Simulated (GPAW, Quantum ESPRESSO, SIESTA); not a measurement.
## fcc Rh: electronic free energy of the static lattice less the lowest against volume, fitted and tested on a withheld row

System: fcc Rh, 1 Rh in the cell, space group Fm-3m.

Method: Kohn-Sham DFT, PBE, GBRV 1.5 ultrasoft pseudopotentials, plane waves (Quantum ESPRESSO 7.5). Settings shared by all rows: setting pp gbrv-pbe-1.5, setting xc PBE, setting ecut 45, setting ecutrho 270, setting stress on, setting alpha 0.3, setting mix plain, setting width 0.1, setting sym 1, setting ε 1.00e-8, setting k (14, 14, 14), 14×14×14 k-mesh.

Each row is one run; the cell is scaled evenly and the fractional positions agree within 0.0002.

Computed values, one withheld (times on 2 MPI ranks of AMD EPYC 9B45 (Zen 5), shared host):

```csv
volume (Å³/atom),electronic free energy of the static lattice less the lowest (meV/atom),time
12.922,?,3.2 s
13.203,51.86,3.2 s
13.484,23.34,3.2 s
13.765,6.51,3.4 s
14.045,0.00,3.4 s
14.326,2.63,3.2 s
14.607,13.31,3.3 s
14.888,31.12,3.3 s
15.169,55.17,3.3 s
```

Fit the rows given and predict the electronic free energy of the static lattice less the lowest at volume = 12.922 Å³/atom.

**Law.** Energy against volume follows the Birch–Murnaghan form, which is a polynomial in the Eulerian strain: third order, a cubic in t = (V/14.045)^(−2/3) − 1. In symbols, E = c0 + c1 t + c2 t² + c3 t³, with electronic free energy of the static lattice less the lowest in meV/atom.

**Fit.** Least squares on 8 rows gives c0 = 0.019723, c1 = 132.388, c2 = 25474 and c3 = 15804.9.

```csv
volume (Å³/atom),t,computed,fit,computed − fit
13.203,0.042076,51.86,51.866,-0.006
13.484,0.027548,23.34,23.329,0.011
13.765,0.013515,6.51,6.501,0.009
14.045,0,0.00,0.020,-0.020
14.326,-0.01312,2.63,2.632,-0.002
14.607,-0.025817,13.31,13.309,0.001
14.888,-0.038114,31.12,31.104,0.016
15.169,-0.05003,55.17,55.179,-0.009
```

The slope vanishes at t = -0.002605, so the minimum lies at V = 14.045 × (1 + t)^(−3/2) = 14.1 Å³/atom. There B = V d²E/dV² = (4/9)(1 + t)² (d²E/dt²) / V = 255 GPa.

**Prediction.** At volume = 12.922 Å³/atom, t = 0.057129, so the law predicts 93.670 meV/atom. The computed value is 93.59 meV/atom, 0.080 below the prediction. The row lies beyond the fitted rows, so this is an extrapolation. The miss is 7.3 times the rms residual of the fit, 0.011.

[Logs are printed without paths, hosts, clocks, repeated set-up lines and the standing remarks that a program may print on its own settings, such as how far it seeks lower states.]

[Hosts, paths, dates, database ids (printed as entryN), source tags and the programs' standing remarks are cut or masked in the printed files.]
